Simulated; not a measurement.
# Zr7NbN8 (random rock-salt alloy of NbN and ZrN): pressure against volume, fitted and tested on a withheld row

System: Zr7NbN8 (random rock-salt alloy of NbN and ZrN), 28 Zr, 32 N and 4 Nb in the cell. Rock-salt NbN, 2 x 2 x 2 conventional cells, 28 of 32 Nb sites given to Zr at random (x = 0.875), lattice by Vegard's rule (a = 4.554 A); displaced by a Gaussian of 0.02 A. From the study “Scanning the volume in random rock-salt alloy of NbN and ZrN”.

Method: Kohn-Sham DFT, PBEsol, PAW set soft_1, plane waves. With the ions carried along unrelaxed the modulus tends to lie above the relaxed one.

The atoms were relaxed once at the start and then carried along with the cell. A modulus read from these rows is that of clamped ions, which lies above the relaxed one where the sites aren't fixed by symmetry.

Computed values, one withheld:

```csv
volume (Å³/atom),pressure (GPa)
10.976,17.56
11.33,7.15
11.684,-1.70
12.039,-9.22
12.393,?
12.747,-21.06
13.101,-25.66
```

Q: Choose a law, fit it, and give the withheld pressure (volume = 12.393 Å³/atom).

**Law.** The bulk modulus is B = −dP/d ln V, and it changes with volume, so the pressure is fitted as a parabola in u = ln(V/12.039). In symbols, P = c0 + c1 u + c2 u², with pressure in GPa.

**Fit.** Least squares on 6 rows gives c0 = -9.2815, c1 = -239.057 and c2 = 546.576.

```csv
volume (Å³/atom),u,computed,fit,computed − fit
10.976,-0.09244,17.56,17.488,0.072
11.33,-0.060697,7.15,7.242,-0.092
11.684,-0.029931,-1.70,-1.637,-0.063
12.039,0,-9.22,-9.281,0.061
12.747,0.057145,-21.06,-21.157,0.097
13.101,0.084537,-25.66,-25.585,-0.075
```

At V = 12.039, where u = 0, the slope gives B = −dP/d ln V = 239 GPa. The fit crosses zero pressure at u = -0.0359, V = 11.61 Å³/atom.

**Prediction.** At volume = 12.393 Å³/atom, u = 0.02898, so the law predicts -15.750 GPa. The computed value is -15.62 GPa, 0.130 above the prediction (0.8 % of it). The row lies between fitted rows, so this is an interpolation. The miss is 1.7 times the rms residual of the fit, 0.078.

Measured cost of this study's runs, whether or not they are used above (single point, PBEsol, Zr7NbN8, 64 atoms, k-mesh 2×2×2, cutoff 420 eV): 7 runs, 53 to 76 s each, on 4 threads of Arm Neoverse V1, shared host.

[Logs are printed without paths, hosts, clocks, repeated set-up lines and the standing remarks that a program may print on its own settings, such as how far it seeks lower states.]

[Hosts, paths, dates, database ids (printed as entryN), source tags and the programs' standing remarks are cut or masked in the printed files.]

[Scripts of this kind were picked in part by their result: those with far moves, changed bonds, near-zero gaps or large misses at database cells are mostly left out.]
